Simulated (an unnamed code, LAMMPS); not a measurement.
# A ladder of settings on rapidly quenched Fe77P23 (at. %) (66 atoms), part 3 of 3

One fixed geometry of rapidly quenched Fe77P23 (at. %) (66 atoms) is solved on a ladder of settings. A setting counts as converged where the r.m.s. difference of forces stays under 1 % of the r.m.s. force.

unnamed code; Kohn-Sham DFT, PBE, PAW (set soft_2), plane waves.

The cell: 51 Fe and 15 P. The quench rate of 100 K/ps far exceeds what a furnace or splat quench reaches. The network of bonds at the start is that of the classical potential that made the cell.

So far. Step 6 (Cutoff 250 eV): Forces differ from the reference by 305 meV/Å r.m.s., 52 % of their size; the energy by +2277 meV/atom and the pressure by +10 GPa. The magnetic state differs (moment 116.8 against 109.4 μB, single sites by up to 0.3 μB), so this needn't be the setting's effect alone. Step 7 (Γ point alone): Forces differ from the reference by 70 meV/Å r.m.s., 12 % of their size; the energy by +5.3 meV/atom and the pressure by -0.49 GPa.

**9. The reference in detail**

With the settings judged, the reference run is read for its physics.

Neighbours are counted within 3.38 Å (Fe-Fe), 3.08 Å (Fe-P).

Length of the force by element and coordination:

| element | coordination | atoms | mean length of the force (eV/Å) | spread | least | most |
| --- | --- | --- | --- | --- | --- | --- |
| Fe | all | 51 | 0.962 | 0.396 | 0.290 | 1.87 |
| Fe | 9 | 2 | 1.17 | 0.133 | 1.04 | 1.30 |
| Fe | 10 | 6 | 1.04 | 0.238 | 0.782 | 1.51 |
| Fe | 11 | 12 | 0.910 | 0.352 | 0.298 | 1.36 |
| Fe | 12 | 21 | 1.09 | 0.456 | 0.290 | 1.87 |
| Fe | 13 | 6 | 0.701 | 0.211 | 0.36 | 0.909 |
| Fe | 14 | 4 | 0.620 | 0.162 | 0.464 | 0.856 |
| P | all | 15 | 0.929 | 0.295 | 0.281 | 1.50 |
| P | 4 | 2 | 1.10 | 0.0773 | 1.03 | 1.18 |
| P | 5 | 4 | 1.01 | 0.314 | 0.644 | 1.50 |
| P | 6 | 4 | 0.873 | 0.0381 | 0.823 | 0.912 |
| P | 7 | 3 | 0.846 | 0.402 | 0.281 | 1.18 |
| P | 8 | 1 | 0.466 | 0 | 0.466 | 0.466 |
| P | 9 | 1 | 1.20 | 0 | 1.20 | 1.20 |

Magnetic moments by element and coordination:

```
element  coordination  atoms  mean moment (μB)  spread    least     most
     Fe           all     51              2.17   0.319    0.622     2.70
     Fe             9      2              2.48  0.0464     2.44     2.53
     Fe            10      6              2.11   0.224     1.67     2.33
     Fe            11     12              2.07   0.506    0.622     2.59
     Fe            12     21              2.19   0.209     1.83     2.70
     Fe            13      6              2.14   0.156     1.89     2.34
     Fe            14      4              2.35   0.243     2.01     2.69
      P           all     15           -0.0926  0.0122   -0.113  -0.0708
      P             4      2            -0.112  2.0e-4   -0.113   -0.112
      P             5      4           -0.0938  0.0081   -0.107  -0.0856
      P             6      4           -0.0832  0.0081  -0.0971  -0.0777
      P             7      3           -0.0966   0.003   -0.101  -0.0944
      P             8      1           -0.0963       0  -0.0963  -0.0963
      P             9      1           -0.0708       0  -0.0708  -0.0708
```

Density of states as counts of states in windows of 1 eV (from the Fermi level), total and the larger projections:

```csv
from (eV),to (eV),total up,total down,Fe d,P p,Fe s,P s
-14,-13,0.0,0.0,0.0,0.0,0.0,0.0
-13,-12,0.4,0.7,0.0,0.0,0.4,0.7
-12,-11,5.6,5.7,0.6,0.3,3.0,7.3
-11,-10,7.6,7.7,1.3,0.5,2.1,11.3
-10,-9,1.4,0.9,0.2,0.1,0.3,1.8
-9,-8,0.0,0.0,0.0,0.0,0.0,0.0
-8,-7,0.1,0.0,0.0,0.0,0.1,0.0
-7,-6,5.7,4.0,1.0,2.6,5.4,0.6
-6,-5,14.6,10.1,6.4,10.2,7.1,0.6
-5,-4,28.9,13.5,23.0,11.6,6.5,0.6
-4,-3,55.1,18.2,55.5,10.4,5.4,0.6
-3,-2,63.1,32.9,80.2,7.9,4.7,0.6
-2,-1,66.8,48.6,103.0,5.0,3.2,0.6
-1,0,46.9,44.3,80.2,4.8,2.6,0.8
0,1,18.9,47.2,53.6,6.7,2.7,0.7
1,2,12.8,63.8,63.0,7.2,3.1,0.7
2,3,9.1,28.3,22.6,7.2,3.9,0.5
3,4,6.9,11.3,5.7,3.7,4.2,0.4
4,5,8.4,7.9,2.8,2.1,4.9,0.4
```

The stored curve holds about 483 of the 891 electrons; the rest, give or take the few that broadening carries across the Fermi level, lie in deeper levels below its range.

The levels nearest the highest filled one (over half full), pooled over k-points and spins:

```
level less the highest filled one (eV)  occupation
                               -0.0077       0.521
                               -0.0056       0.516
                               -0.0043       0.512
                               -0.0028       0.509
                                -0.001       0.504
                                     0       0.502
                                0.0024       0.496
                                0.0078       0.482
                                 0.008       0.482
                                0.0085        0.48
                                0.0124       0.471
                                0.0132       0.469
```

Spin density in the bc plane at fractional x = 0.076, with atoms of Fe and P within 0.2 Å of it.

Ten even steps from '_' (0.0 e/Å³) to '@' (3.9 e/Å³), each cell a mean:
```
______________________________________________________
____________________________________________________..
..__________________________________________________::
..__________________________________________________..
______________________________________________________
______________________________________________________
______________________________________________....____
____________________________________________::==--____
____________________________________________..--::____
______________________________________________________
______________________________________________________
__________________________==**::______________________
--..________....________..**@@--__________________..==
##..________....__________::--..__________________::%%
--________________________________________________..--
______________________________________________________
______________________________________________________
______________________________________________________
____________::--..____________________________________
....______..##@@--____________________________________
::::________==++::____________________________________
______________________________________________________
______________________________________________________
______________________________________________________
```
Columns run along b (9.7 Å), rows up along c (9.7 Å). Atoms in or near the plane, at fractional coordinates: Fe at (0.26, 0.17), Fe at (0.52, 0.48), Fe at (0.98, 0.43), P at (0.83, 0.23), P at (0.51, 0.12), P at (0.74, 0.87).

Valence density in the bc plane at fractional x = 0.076, with atoms of Fe and P within 0.2 Å of it. It is the smooth field of the valence electrons, not physical close to the nuclei.

Ten steps, logarithmic in the rise over the least value, from '0' (0 e/Å³) to '9' (26 e/Å³), each cell a mean:
```
111100001121100000111110011
421100001111000001222211124
641000000111000001211221246
531000000111000001221221135
211000000111100001222221122
111100000111100011111122211
111111001121100011111246531
111221101122100111111268741
111111101121111111111257641
000111111111111111111134321
100001111111244311111111111
321012342111478731222211124
741113664111599831222111268
962113553111367621111111379
741111221101123200001111257
311001111000000000000111123
100000111000000000001222211
110001222111110000012212221
232114775211121100012201222
664225997311222210012222223
675225886312211221001122123
443112443112221220000000012
111111111111222210000000001
111100011111111100000000000
```
Columns run along b (9.7 Å), rows up along c (9.7 Å). Atoms in or near the plane, at fractional coordinates: Fe at (0.26, 0.17), Fe at (0.52, 0.48), Fe at (0.98, 0.43), P at (0.83, 0.23), P at (0.51, 0.12), P at (0.74, 0.87).

The cell holds a total moment of 109 μB; no search proves this magnetic order the lowest. Within 0.4 eV of the Fermi level the largest share is Fe d (86 % of the projected weight).

**10. Structure statistics**

Bonds and neighbours are counted at the geometry of the runs.

Density 6.05 g/cm³, 13.78 Å³ an atom.

Pair distribution functions g(r), in bins of 0.2 Å:

```
r (Å)  total  Fe-Fe  Fe-P   P-P
 2.10   0.14   0.06  0.30  0.00
 2.30   2.06   1.64  3.07  0.00
 2.50   3.23   3.61  3.06  0.00
 2.70   1.81   2.66  0.66  0.00
 2.90   0.96   1.50  0.12  0.36
 3.10   0.45   0.68  0.00  0.97
 3.30   0.29   0.05  0.09  4.43
 3.50   0.41   0.13  0.54  2.86
 3.70   0.81   0.31  1.48  2.10
 3.90   1.17   0.91  1.73  0.22
 4.10   1.28   1.35  1.29  0.58
 4.30   1.31   1.50  1.05  0.87
 4.50   1.03   1.14  0.93  0.47
 4.70   1.01   0.81  1.41  0.57
```

Bonds by pair of elements; cutoffs follow the first minimum of g(r), held within bounds set by covalent radii, and pairs that aren't listed don't count as bonded:

| pair A-B | cutoff (Å) | bonds | mean length (Å) | spread (Å) | shortest (Å) | B about A | A about B |
| --- | --- | --- | --- | --- | --- | --- | --- |
| Fe-Fe | 3.38 | 253 | 2.66 | 0.231 | 2.19 | 9.92 | 9.92 |
| Fe-P | 3.08 | 90 | 2.44 | 0.144 | 2.18 | 1.76 | 6 |

How many atoms have how many bonded neighbours:

| element | mean | 4 | 5 | 6 | 7 | 8 | 9 | 10 | 11 | 12 | 13 | 14 |
| --- | --- | --- | --- | --- | --- | --- | --- | --- | --- | --- | --- | --- |
| Fe | 11.7 | 0 | 0 | 0 | 0 | 0 | 2 | 6 | 12 | 21 | 6 | 4 |
| P | 6 | 2 | 4 | 4 | 3 | 1 | 1 | 0 | 0 | 0 | 0 | 0 |

First main peaks of g(r), for some of the pairs, lie near 2.5 Å (Fe-Fe), 2.4 Å (Fe-P) and 3.3 Å (P-P). Counting bonds as in the table, 41 % of Fe atoms have 12 and 27 % of P atoms have 5 and as many 6 bonded neighbours.

Local excerpt of 11 atoms (numbers count through the whole input) about Fe13, which has 10 bonded neighbours where the commonest count for Fe is 12; x, y, z are measured from there.

```csv
atom,x,y,z,distance (Å),bonds,moment (μB),Fx,Fy,Fz (eV/Å)
Fe13,0.00,0.00,0.00,0.00,10,2.33,0.92,-0.27,-0.18
P57,1.18,1.04,1.79,2.39,6,-0.08,-0.46,-0.54,0.47
Fe1,-2.29,0.85,0.09,2.45,12,2.33,0.16,-0.05,0.62
Fe22,-1.78,-1.43,-0.94,2.47,11,2.08,1.03,0.31,-0.78
Fe38,-0.24,2.41,0.55,2.49,12,2.37,0.46,-0.39,-0.05
P63,1.51,-1.42,-1.43,2.52,4,-0.11,-1.02,-0.10,-0.03
Fe28,-1.65,-1.00,1.63,2.53,12,2.16,0.39,0.25,-0.61
Fe44,-1.15,1.17,-2.05,2.62,13,2.34,-0.29,-0.22,0.04
Fe25,-0.05,-2.63,0.09,2.63,12,2.11,0.89,-0.08,-0.21
Fe8,0.56,-1.27,2.31,2.69,12,2.02,1.48,0.28,-0.93
Fe50,1.00,1.97,-1.71,2.79,9,2.53,0.93,-0.46,0.02
```

The column of bonds counts only the pairs Fe-Fe within 3.38 Å, Fe-P within 3.08 Å; other neighbours, such as metal atoms beside each other in a compound, aren't counted, and periodic images can show an atom twice.

**11. Summary of results**

* free energy per atom: -3633.8260 eV/atom
* pressure: -6.802 GPa
* r.m.s. force component: 0.5922 eV/Å
* wall time of the 5 DFT runs: 1.7 h

What this shows: Tightening the reference moves its forces by 0.068 % with a cutoff of 500 eV, within the tolerance. No finished run tests a denser k-mesh on its own, so convergence there is open, and in a cell without a clear gap sampling can be the largest error. Of the other numerical variants, support functions low (0.19 %) stays within 1 % of the reference. Cutoff 250 eV (52 %) changed the magnetic state too, but an energy error of 2277 meV/atom shows a basis that is too small in any case. Γ point alone (12 %) can't be judged, since the magnetic state or the way of reaching it differed too. At 66 atoms the run with support functions low takes roughly 1.4 times the time of plane waves (whose run also made extra analyses, so the like-for-like ratio is larger), in 64 SCF cycles against 47. Differences between support functions and plane waves include what basis error the plane-wave run still has.

429 levels are partly filled, by over 2 % (on the run's k-points): at this level the cell shows no clear gap. Levels of broken or missing bonds inside a gap of the host would look the same. The cell holds a total moment of 109 μB; no search proves this magnetic order the lowest. Counting bonds as in the table, 41 % of Fe atoms have 12 and 27 % of P atoms have 5 and as many 6 bonded neighbours.

**Limits.** In the spin-polarised runs the search for a state of lower energy was switched off. The force components of 0.59 eV/Å r.m.s. hold both thermal displacement and the mismatch between the potential that made the cell and DFT. The run was spin polarised, started with 51 parallel moments, ending at 109.4 μB in the cell; that starting order needn't be the real material's, and it bears on forces, charges and levels. The pressure of -6.8 GPa is that of one thermal frame, in which the classical model's bond lengths enter as well as the volume, without the kinetic term.

Measured cost of this study's runs, whether or not they are used above (Fe17P5, 66 atoms), on shared hosts:

| program | run | level | k-mesh | cutoff | hardware | wall time |
| --- | --- | --- | --- | --- | --- | --- |
| unnamed code | SCF and DOS | PBE, spin-polarised | 2×2×2 | 420 eV | 4 threads of Arm Neoverse V1 | 24 min |
| unnamed code | SCF | PBE, low-accuracy support functions, spin-polarised | 2×2×2 | 420 eV | 4 threads of Arm Neoverse V1 | 33 min |
| unnamed code | SCF and DOS | PBE, spin-polarised | 2×2×2 | 500 eV | 4 threads of Arm Neoverse V1 | 31 min |
| unnamed code | SCF and DOS (altered settings) | PBE, spin-polarised | 2×2×2 | 250 eV | 4 threads of Arm Neoverse V1 | 12 min |
| unnamed code | SCF and DOS (altered settings) | PBE, spin-polarised | 1×1×1 | 420 eV | 4 threads of Arm Neoverse V1 | 3.7 min |

[Logs are printed without paths, hosts, clocks, repeated set-up lines and the standing remarks that a program may print on its own settings, such as how far it seeks lower states.]

[Hosts, paths, dates, database ids (printed as entryN), source tags and the programs' standing remarks are cut or masked in the printed files.]
